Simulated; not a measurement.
# 1T-IrSSe bilayer (AA) in a perpendicular field

What dipole does a perpendicular field induce in the 1T-IrSSe bilayer (AA)? A positive field points along +c.

Main program and level: unnamed code; plane-wave DFT, PBE-D4, built-in PAW.

## Step 1: The structure

The cell holds 6 atoms: 2 Se, 2 Ir and 2 S. Cell: a = 3.456 Å, b = 3.456 Å, c = 47.967 Å, α = 90.0°, β = 90.0°, γ = 120.0°. Regions: layer 1: 1T-IrSSe, 3 atoms (1 Se, 1 Ir and 1 S); layer 2: 1T-IrSSe, 3 atoms (1 Se, 1 Ir and 1 S). Vacuum lies along c.

As a file:

```cif
data_structure
_symmetry_space_group_name_H-M 'P 1'
_symmetry_Int_Tables_number 1
_cell_length_a 3.4560
_cell_length_b 3.4560
_cell_length_c 47.9669
_cell_angle_alpha 90.000
_cell_angle_beta 90.000
_cell_angle_gamma 120.000
_cell_volume 496.15
loop_
_atom_site_label
_atom_site_type_symbol
_atom_site_fract_x
_atom_site_fract_y
_atom_site_fract_z
_atom_site_occupancy
Se1 Se 0.66667 0.33333 0.41174 1
Ir2 Ir 0.00000 0.00000 0.44276 1
S3 S 0.33333 0.66667 0.46821 1
Se4 Se 0.66667 0.33333 0.53179 1
Ir5 Ir 0.00000 0.00000 0.56281 1
S6 S 0.33333 0.66667 0.58826 1
```

## Step 2: Relaxing the slab

The starting cell is a guess, so the in-plane lattice and the atoms are relaxed first, with the slab cut off from its images along the normal.

input.yaml reads:

```yaml
crystal:
  lattice:
    - [3.455957, 0.0, 0.0]
    - [-1.7279785, 2.9929465564, 0.0]
    - [0.0, 0.0, 47.9669133971]
  atoms:
    - { symbol: Se, position: [0.6666666667, 0.3333333333, 0.4117421489] }
    - { symbol: Ir, position: [0.0, 0.0, 0.4427618793], spin: 1.0 }
    - { symbol: S, position: [0.3333333333, 0.6666666667, 0.4682072518] }
    - { symbol: Se, position: [0.6666666667, 0.3333333333, 0.5317927482] }
    - { symbol: Ir, position: [0.0, 0.0, 0.5628124786], spin: -1.0 }
    - { symbol: S, position: [0.3333333333, 0.6666666667, 0.5882578511] }
  periodic: [true, true, false]
magnetization:
  spin_polarized: true
kpoints:
  mp_grid: { grid: [12, 12, 1] }
hamiltonian:
  xc: pbe
  dispersion: d4
scf:
  occupations: { method: fermi_dirac, width: 0.05 }
  convergence: { dr2_threshold: 1.0e-09 }
relax:
  f_tol: 0.004
  max_steps: 90
  cell: {}
output:
  write_potential: true
  write_density: true
  volumetric_format: npy
```

Launch:

```
> dft run input.yaml --threads 4 --pin off --max-ram 12288MiB --backend cpu --events-out ev --progress --plain --runs-dir out
```

Numbers of over 12 decimals in the logs are rounded to 6 here.

What it wrote:

```text
Warning: relax.cell: scf.convergence.dr2_threshold = 1e-9 eV is looser than the 1.75939204981e-10 eV advised for a relaxation that steers and ends on the stress (1e-10 eV for each atom of the cell: 6, times the square of relax.cell.stress_2d_tol = 0.05 N/m over 18.5 Å (the atoms' height at the walk's start and 5 Å past either face), 2.708e-2 GPa, over a crystal's default 0.05). What an SCF threshold leaves in a stress goes as its square root, and in the free energy as the threshold itself, and one threshold admits the most on a small cell: [figures from the program's tests cut] Set scf.convergence.dr2_threshold to 1.75939204981e-10 eV or tighter. [rest of the remark cut]
Engine: dft, x86_64-unknown-linux-gnu
Pseudopotentials: kind: paw
Pseudopotential: Se, paw, valence charge 16, recommended cutoff 420 eV (normal), Se.paw
Pseudopotential: Ir, paw, valence charge 17, recommended cutoff 420 eV (normal), Ir.paw
Pseudopotential: S, paw, valence charge 6, recommended cutoff 420 eV (normal), S.paw
Functional definition: PBE
  parameter kappa = 0.804
  parameter beta = 0.066725
  exchange = pbe_x(kappa = kappa, mu = beta*pi^2/3)
  correlation = pbe_c(beta = beta)
Crystal: 6 atoms, lattice volume = 496.146 Å³
Basis set: ecut = 420 eV, 9659 PW (Γ), exchange–correlation on 48×48×648 points (8 copies of the dense FFT grid, shifted against one another)
Bands: 48, of which v1, the nominal top of the filled ones, is band 39 counted from 1 (38 counted from 0)
Symmetry: 6 space group operations
Space group: P3m1 (ITA 156), of the structure as read, at distance tolerance 7.9e-5 Å
Magnetic group: BNS 156.49 (UNI 1279), of the structure as read, at distance tolerance 7.9e-5 Å
k-points: 19 of 144 (time reversal used)
Non-local potential: Se, projectors of the file, l = 0: 2, l = 1: 2, l = 2: 3, l = 3: 1
Non-local potential: Ir, projectors of the file, l = 0: 3, l = 1: 2, l = 2: 2, l = 3: 1
Non-local potential: S, projectors of the file, l = 0: 2, l = 1: 2, l = 2: 2
PAW form: soft (Blöchl's): semilocal exchange-correlation on the pseudo side does not see the compensation charge
PAW one-centre angular grid: Se, 590 points (default); XC on 64 Gauss nodes
PAW one-centre angular grid: Ir, 590 points (default); XC on 64 Gauss nodes
PAW one-centre angular grid: S, 110 points (default); XC on 64 Gauss nodes
Initial density: superposition of atomic densities (neutral atoms: chi_scale 0, normalization atom)
Starting moments: Σ|m| = 2 μB on 2 of 6 sites
Starting magnetic order: compensated ferrimagnet; no operation exchanges its spin sublattices
Initial wavefunctions: pseudopotential atomic-orbital guess
Functional: x = pbe(κ = 0.804, μ = 0.219515), c = pbe(β = 0.066725)
iter 1 solved again at ethr=2.09e-3 eV; its pass at ethr=3.10e-3 eV (dr2=1.63e0 eV) is discarded
SCF iter   1: F=—  HF=-36615.715197 eV  |F-HF|=—  |Δ(HF+E_count)|=         —  Δρ=1.20e-2 (↑1.18e-2 ↓1.20e-2)  dr2=1.64e0  dr2_m=7.41e-2  M=-0.078 μB ∫|m|=1.628 μB  β_m=0.30  ethr=2.09e-3  ⟨swp⟩=2.3  Hψ=14012  notcnv=0
Mixer restart at iter 1: flushing history
preconditioner: auto → LDOS  [metal: Δε(μ)=0.004 eV  Ē_g=9.330 eV  σ=0.050 eV  W_gap=0.02  n_scr=30 (ndim 8)  ℏωp=10.8 eV  f_vac=0.746  D(μ)=4.97/eV (n_scr^D=20)]
spin=Collinear: LDOS preconditioning applied to the charge; magnetization (m = ρ↑ − ρ↓) channel mixes plain (no charge-response kernel on spin).
SCF iter   2: F=—  HF=-36615.986934 eV  |F-HF|=—  |Δ(HF+E_count)|=   2.72e-1  Δρ=8.65e-3 (↑8.50e-3 ↓8.65e-3)  dr2=8.16e-1  dr2_m=5.32e-2  M=-0.102 μB ∫|m|=1.547 μB  β_m=0.61  ethr=2.09e-3  ⟨swp⟩=3.1  Hψ=2860  notcnv=0  defer=34
SCF iter   3: F=—  HF=-36616.444522 eV  |F-HF|=—  |Δ(HF+E_count)|=   4.58e-1  Δρ=2.37e-3 (↑2.28e-3 ↓2.37e-3)  dr2=4.93e-2  dr2_m=2.12e-2  M=-0.166 μB ∫|m|=1.184 μB  β_m=0.81  ethr=1.05e-3  ⟨swp⟩=4.1  Hψ=3811  notcnv=0  defer=70
SCF iter   4: F=—  HF=-36616.547456 eV  |F-HF|=—  |Δ(HF+E_count)|=         —  Δρ=3.19e-3 (↑3.19e-3 ↓3.18e-3)  dr2=1.31e-2  dr2_m=4.52e-2  M=-0.102 μB ∫|m|=0.461 μB  β_m=0.81  ethr=6.32e-5  ⟨swp⟩=3.2  Hψ=4091  notcnv=0  defer=152
SCF iter   5: F=—  HF=-36616.543210 eV  |F-HF|=—  |Δ(HF+E_count)|=   4.25e-3  Δρ=1.39e-3 (↑1.39e-3 ↓1.37e-3)  dr2=2.40e-3  dr2_m=8.40e-3  M=-0.068 μB ∫|m|=0.264 μB  β_m=0.90  ethr=1.67e-5  ⟨swp⟩=2.7  Hψ=3825  notcnv=0  defer=152
SCF iter   6: F=—  HF=-36616.544173 eV  |F-HF|=—  |Δ(HF+E_count)|=   9.63e-4  Δρ=4.96e-4 (↑4.96e-4 ↓4.36e-4)  dr2=4.13e-3  dr2_m=6.44e-4  M=-0.031 μB ∫|m|=0.089 μB  β_m=0.85  ethr=3.08e-6  ⟨swp⟩=3.3  Hψ=4374  notcnv=0  defer=152
SCF iter   7: F=—  HF=-36616.543365 eV  |F-HF|=—  |Δ(HF+E_count)|=   8.08e-4  Δρ=1.73e-4 (↑1.73e-4 ↓1.63e-4)  dr2=1.70e-4  dr2_m=1.17e-4  M=-0.018 μB ∫|m|=0.041 μB  β_m=0.92  ethr=3.08e-6  ⟨swp⟩=2.8  Hψ=3761  notcnv=0  defer=152
SCF iter   8: F=—  HF=-36616.543371 eV  |F-HF|=—  |Δ(HF+E_count)|=   5.87e-6  Δρ=7.46e-5 (↑7.46e-5 ↓7.10e-5)  dr2=8.77e-5  dr2_m=1.43e-5  M=-0.006 μB ∫|m|=0.012 μB  β_m=0.83  ethr=2.18e-7  ⟨swp⟩=3.6  Hψ=4296  notcnv=0  defer=152
SCF iter   9: F=—  HF=-36616.543355 eV  |F-HF|=—  |Δ(HF+E_count)|=   1.65e-5  Δρ=2.11e-5 (↑1.98e-5 ↓2.11e-5)  dr2=3.69e-6  dr2_m=1.43e-6  M=-0.003 μB ∫|m|=0.004 μB  β_m=0.91  ethr=1.12e-7  ⟨swp⟩=2.8  Hψ=3682  notcnv=0  defer=152
SCF iter  10: F=—  HF=-36616.543357 eV  |F-HF|=—  |Δ(HF+E_count)|=   2.78e-6  Δρ=7.07e-6 (↑7.07e-6 ↓6.92e-6)  dr2=7.70e-7  dr2_m=1.37e-7  M=-0.001 μB ∫|m|=0.001 μB  β_m=0.82  ethr=4.73e-9  ⟨swp⟩=3.7  Hψ=4463  notcnv=0  defer=152
SCF iter  11: F=—  HF=-36616.543358 eV  |F-HF|=—  |Δ(HF+E_count)|=   1.16e-7  Δρ=2.66e-6 (↑2.23e-6 ↓2.66e-6)  dr2=5.61e-8  dr2_m=2.05e-8  M=-0.000 μB ∫|m|=0.000 μB  β_m=0.85  ethr=9.87e-10  ⟨swp⟩=2.7  Hψ=3591  notcnv=0  defer=152
SCF iter  12: F=—  HF=-36616.543358 eV  |F-HF|=—  |Δ(HF+E_count)|=   1.43e-7  Δρ=1.14e-6 (↑9.36e-7 ↓1.14e-6)  dr2=3.22e-9  dr2_m=4.40e-9  M=-0.000 μB ∫|m|=0.000 μB  β_m=0.93  ethr=7.19e-11  ⟨swp⟩=3.6  Hψ=4299  notcnv=0  defer=152
SCF iter  13: F=—  HF=-36616.543358 eV  |F-HF|=—  |Δ(HF+E_count)|=   3.11e-8  Δρ=3.76e-7 (↑3.76e-7 ↓3.25e-7)  dr2=1.36e-9  dr2_m=3.77e-10  M=-0.000 μB ∫|m|=0.000 μB  β_m=0.88  ethr=4.13e-12  ⟨swp⟩=3.4  Hψ=4210  notcnv=0  defer=152
SCF iter  14: F=-36616.543358 eV  HF=-36616.543358 eV  |F-HF|=3.67e-9  |Δ(HF+E_count)|=  5.82e-10  Δρ=1.19e-7 (↑1.19e-7 ↓1.02e-7)  dr2=3.71e-10  dr2_m=1.24e-11  M=-0.000 μB ∫|m|=0.000 μB  ethr=1.28e-12  ⟨swp⟩=8.5  Hψ=13996  notcnv=0
[...]
SCF iter   3: F=—  HF=-36616.925582 eV  |F-HF|=—  |Δ(HF+E_count)|=   2.24e-3  Δρ=2.68e-5 (↑2.68e-5 ↓2.68e-5)  dr2=8.37e-7  dr2_m=8.53e-13  M=-0.000 μB ∫|m|=0.000 μB  β_m=0.78  ethr=4.36e-9  ⟨swp⟩=3.4  Hψ=4019  notcnv=0  defer=4
SCF iter   4: F=—  HF=-36616.926401 eV  |F-HF|=—  |Δ(HF+E_count)|=   8.19e-4  Δρ=1.36e-6 (↑1.36e-6 ↓1.36e-6)  dr2=1.90e-8  dr2_m=9.67e-13  M=0.000 μB ∫|m|=0.000 μB  β_m=0.71  ethr=1.07e-9  ⟨swp⟩=3.8  Hψ=4056  notcnv=0  defer=30
SCF iter   5: F=—  HF=-36616.926500 eV  |F-HF|=—  |Δ(HF+E_count)|=   9.88e-5  Δρ=3.45e-7 (↑3.43e-7 ↓3.45e-7)  dr2=1.67e-8  dr2_m=1.62e-13  M=0.000 μB ∫|m|=0.000 μB  β_m=0.76  ethr=2.43e-11  ⟨swp⟩=4.6  Hψ=5012  notcnv=0  defer=52
SCF iter   6: F=—  HF=-36616.926500 eV  |F-HF|=—  |Δ(HF+E_count)|=   2.71e-8  Δρ=1.54e-7 (↑1.54e-7 ↓1.54e-7)  dr2=3.20e-9  dr2_m=1.84e-14  M=0.000 μB ∫|m|=0.000 μB  β_m=0.88  ethr=2.15e-11  ⟨swp⟩=2.2  Hψ=2514  notcnv=0  defer=52
iter 7 met the thresholds in force, and the SCF goes on: an eigenvalue changes by 0.80 meV, over its tolerance of 0.05 meV (output.eigenvalues, Limitations)
SCF iter   7: F=-36616.926500 eV  HF=-36616.926500 eV  |F-HF|=1.12e-8  |Δ(HF+E_count)|=   3.00e-8  Δρ=4.60e-8 (↑4.60e-8 ↓4.48e-8)  dr2=1.47e-10  dr2_m=1.66e-14  M=0.000 μB ∫|m|=0.000 μB  β_m=0.91  ethr=1.28e-12  ⟨swp⟩=20.3  Hψ=15146  notcnv=0
iter 8 met the thresholds in force, and the SCF goes on: an eigenvalue changes by 2.72 meV, over its tolerance of 0.05 meV (output.eigenvalues, Limitations)
SCF iter   8: F=-36616.926500 eV  HF=-36616.926500 eV  |F-HF|=6.91e-10  |Δ(HF+E_count)|=   9.95e-9  Δρ=1.23e-8 (↑1.21e-8 ↓1.23e-8)  dr2=1.27e-11  dr2_m=6.38e-16  M=0.000 μB ∫|m|=0.000 μB  β_m=1.00  ethr=1.00e-12  ⟨swp⟩=9.0  Hψ=10622  notcnv=0
Mixer restart at iter 8: flushing history
SCF iter   9: F=-36616.926500 eV  HF=-36616.926500 eV  |F-HF|=8.64e-9  |Δ(HF+E_count)|=   1.20e-9  Δρ=1.07e-7 (↑1.07e-7 ↓1.07e-7)  dr2=8.76e-9  dr2_m=6.74e-17  M=0.000 μB ∫|m|=0.000 μB  β_m=1.00  ethr=1.00e-12  ⟨swp⟩=1.9  Hψ=1938  notcnv=0  κ⁻¹=1.0e0(r=1)
SCF iter  10: F=-36616.926500 eV  HF=-36616.926500 eV  |F-HF|=3.35e-10  |Δ(HF+E_count)|=  4.37e-11  Δρ=1.85e-8 (↑1.84e-8 ↓1.85e-8)  dr2=1.07e-10  dr2_m=7.01e-17  M=0.000 μB ∫|m|=0.000 μB  β_m=1.00  ethr=1.00e-12  ⟨swp⟩=1.2  Hψ=1830  notcnv=0  κ⁻¹=2.9e-3(r=2)
SCF iter  11: F=-36616.926500 eV  HF=-36616.926500 eV  |F-HF|=2.18e-11  |Δ(HF+E_count)|=  1.46e-11  Δρ=1.64e-8 (↑1.64e-8 ↓1.64e-8)  dr2=4.59e-11  dr2_m=5.55e-17  M=0.000 μB ∫|m|=0.000 μB  ethr=1.00e-12  ⟨swp⟩=8.9  Hψ=9882  notcnv=0
the starting moments were not kept: the SCF closed with an absolute magnetisation of 2.5e-8 μB, where they sum to 2 μB in size (2 sites). That is at most 0.1 of that sum. Measured as dr2_m measures the in/out step, that magnetisation stands 5.8e-17 eV from none, at or under the dr2_threshold of 1.0e-9 eV: it is no larger than a step whose dr2_m would equal this threshold.
SCF 8 converged in 11 iterations: F = -36616.926500 eV  dr2 = 4.59e-11
relax step   8: F+E_penalty+E_count = -36616.92650013 eV  Δ(F+E_penalty+E_count) = -1.312e-3 eV  max|allowed force component| = 7.895e-4 eV/Å  Δτ_max = 0.0000 Å  P = -0.001 N/m  Ω = 532.631 Å³  fix = [c, alpha, beta]  reactions: c -0.000 N/m  stress off target by 6.31e-4 N/m on what of the cell is left free  SCF on the basis re-selected at this cell (its energy is not comparable with the rows above)  (11 SCF iters)
basis re-selected at this cell: Δ(F+E_penalty+E_count) = -1.312e-3 eV, ΔP = -0.001 N/m vs the last step (what re-selecting the basis moved, of the pressure what is left beyond the Pulay correction that the steps carried, after the strain that the cell walked since its last selection, with what the two solves' SCF thresholds leave and, on support functions, any second-order correction that the steps lacked; it is no m [...]
WARN: The output density's exchange-correlation potential varies sharply where the density is thin. Do not read a vacuum level from v_tot or v_xc, or from such a field of the output density. On a cell that repeats whose density bears no net charge and no dipole along the vacuum's axis use v_es (v_loc + v_h of the components); under efield.dipole_correction with no amplitude use v_es + v_field, which holds any externa [...]
SCF converged after 11 iterations
an eigenvalue changed by more than its tolerance at an iteration that met the thresholds in force, so the SCF went on 2 times, its first undamped step at iteration 8: the last check found none over its tolerance
Magnetization: 0.0000 μB (39.0000 up, 39.0000 down)
Absolute magnetization: 0.0000 μB (∫|ρ↑−ρ↓|, with the PAW one-centre terms)
Spin contamination: 0.0000 ħ² per cell (⟨S²⟩ above its minimum at these occupations)
Per-site moments (μB) at R_I (Å): [(-9.24996206889845e-10, 1.034663), (-2.6856927016141066e-9, 0.968643), (-7.34471776745765e-10, 0.968643), (3.5539407540062413e-9, 1.038750), (5.886330776912568e-9, 0.965751), (2.517344338417752e-9, 0.965751)]
Free energy (F): -36616.926500 eV
Harris-Foulkes:  -36616.926500 eV  (|F-HF|=2.18e-11)
Internal energy: -36616.888326 eV  (E = F + TS)
E sigma→0 (E₀):  -36616.907413 eV
Entropy (-TS):   -0.038174 eV (-6.362 meV/atom)
Fermi energy:    -5.408781 eV
--- Per-component energies (eV) ---
  E_band       = -2544.996602
  E_kinetic    = 1698.949846
  E_local      = -452265.884766  (includes V_loc(G=0)·N_el)
  E_nonlocal   = -985.907050
  E_hartree    = 225009.026184
  E_xc         = -938.035802
  E_vxc        = -970.807438  (∫ρ·V_xc dr)
  E_paw        = -23472.110403  (= ΣΔE_a)
  E_vpaw       = -39.400258  (= ΣTr[D̂ρ^β])
  E_aug_tail   = -0.001040  (compensation charges beyond the density's cutoff)
  E_ewald      = 214339.688647
  E_disp       = -2.613942  (pairwise vdW)
  E_smearing   = -0.038174  (= −TS)
  E_closure    = -0.000000  (closes the sum)
  Σ components = -36616.926500   (vs F -36616.926500, Δ=0.00e0)
--- Forces (eV/Å), atoms counted from 1 ---
  atom   1  Se    -0.00000000     0.00000000     0.00007332
  atom   2  Ir     0.00000000    -0.00000000     0.00023194
  atom   3  S     -0.00000000     0.00000000     0.00006458
  atom   4  Se     0.00000000     0.00000000     0.00004668
  atom   5  Ir     0.00000000     0.00000000     0.00037334
  atom   6  S      0.00000000    -0.00000000    -0.00078939
  max |Σ_I F_I| component: 4.90e-7 eV/Å
--- 2D stress c σ (N/m, compression-positive) ---
       -0.000631       0.000000       0.000000
       -0.000000      -0.000631       0.000000
        0.000000       0.000000      -0.000000
  P = ½ c Tr σ = -0.0006 N/m
--- Band table (eV; the first three rows and the last of 38) ---
  k-point 0 ↑: bands = [... 35 lower, -6.0263, -5.8153, -5.7171, -5.7171, -5.0415, -2.2534, -2.2534, -1.6661, ... 5 higher]
  k-point 1 ↑: bands = [... 35 lower, -5.9602, -5.8997, -5.6157, -5.3342, -4.6851, -2.7135, -2.4093, -2.1831, ... 5 higher]
  k-point 2 ↑: bands = [... 35 lower, -5.9941, -5.7406, -5.4586, -5.2046, -4.6320, -3.1141, -2.9373, -2.6835, ... 5 higher]
  k-point 18 ↓: bands = [... 35 lower, -6.9488, -6.2631, -5.9401, -5.7499, -5.3815, -3.6796, -3.0510, -2.9673, ... 5 higher]
  the weakly bound empty levels are not read free of the cell's end (no_gap_told)
--- Relaxed structure (7 steps of the walk, 7 accepted, 1 SCFs on fresh bases) ---
  F+E_penalty+E_count = -36616.92650013 eV   max|allowed force component| = 7.895e-4 eV/Å   (the final SCF, on the basis selected at the relaxed cell)
  cell:  # Å, volume = 532.6313 Å³
    - [3.580776, 0, 0]
    - [-1.790388, 3.101043, 0]
    - [0, 0, 47.9669133971]
  atoms:
    - { symbol: Se, position: [0.666667, 0.333333, 0.422716] }
    - { symbol: Ir, position: [9.826946060896277e-18, 0, 0.452328] }
    - { symbol: S, position: [0.333333, 0.666667, 0.475544] }
    - { symbol: Se, position: [0.666667, 0.333333, 0.524043] }
    - { symbol: Ir, position: [-9.034566759629431e-18, 0, 0.554018] }
    - { symbol: S, position: [0.333333, 0.666667, 0.576925] }
```

Wall time 3.3 min (4 threads of Intel Xeon Platinum 8488C (Sapphire Rapids), shared host); peak memory 1.4 GiB.

The steps of the relaxation:

```tsv
step	energy less that of the first step (eV)	largest force component (eV/Å)	volume (Å³)
1	0.0000	0.8308	496.15
2	-0.2395	0.3886	520.57
3	-0.3450	0.1626	527.09
4	-0.3686	0.3375	529.71
5	-0.3812	0.0930	532.48
6	-0.3818	0.0161	532.66
7	-0.3818	0.0005	532.63
8*	-0.3831	0.0008	532.63
```

Relaxation steps marked * repeat the geometry before them on a plane-wave basis chosen anew for their cell, so energy and pressure can jump there.

The run keeps the 6 symmetry operations that it works with, so distortions that break them were not tested.

```tsv
cell as run	before	after	change
a (Å)	3.456	3.581	+3.6 %
b (Å)	3.456	3.581	+3.6 %
```

The atoms that moved most (Å, along periodic axes as changes of fractional coordinates times the final cell, across vacuum about the mean position):

```tsv
atom	dx	dy	dz	length
S6	0.000	0.000	-0.544	0.544
Se1	0.000	0.000	0.526	0.526
Ir2	0.000	0.000	0.459	0.459
Ir5	0.000	0.000	-0.422	0.422
Se4	0.000	0.000	-0.372	0.372
S3	0.000	0.000	0.352	0.352
```

The relaxed structure:

```xyz
6
Lattice="3.5808 0.0000 0.0000 -1.7904 3.1010 0.0000 0.0000 0.0000 47.9669" Properties=species:S:1:pos:R:3
Se    1.7904    1.0337   20.2764
Ir    0.0000    0.0000   21.6968
S     0.0000    2.0674   22.8104
Se    1.7904    1.0337   25.1367
Ir    0.0000    0.0000   26.5745
S     0.0000    2.0674   27.6733
```

Numbers from this step:

```yaml
energy_at_zero_smearing: -36616.9074 eV
```

The lattice constant a goes from 3.456 to 3.581 Å.

(Continued in part 2 of 3.)

[Logs are printed without paths, hosts, clocks, repeated set-up lines and the standing remarks that a program may print on its own settings, such as how far it seeks lower states.]

[Hosts, paths, dates, database ids (printed as entryN), source tags and the programs' standing remarks are cut or masked in the printed files.]

[Maps of the electrostatic potential energy from the program leave out the sawtooth potential of an applied field or a dipole correction, so their vacuum need not be flat; planar profiles and work functions include it.]
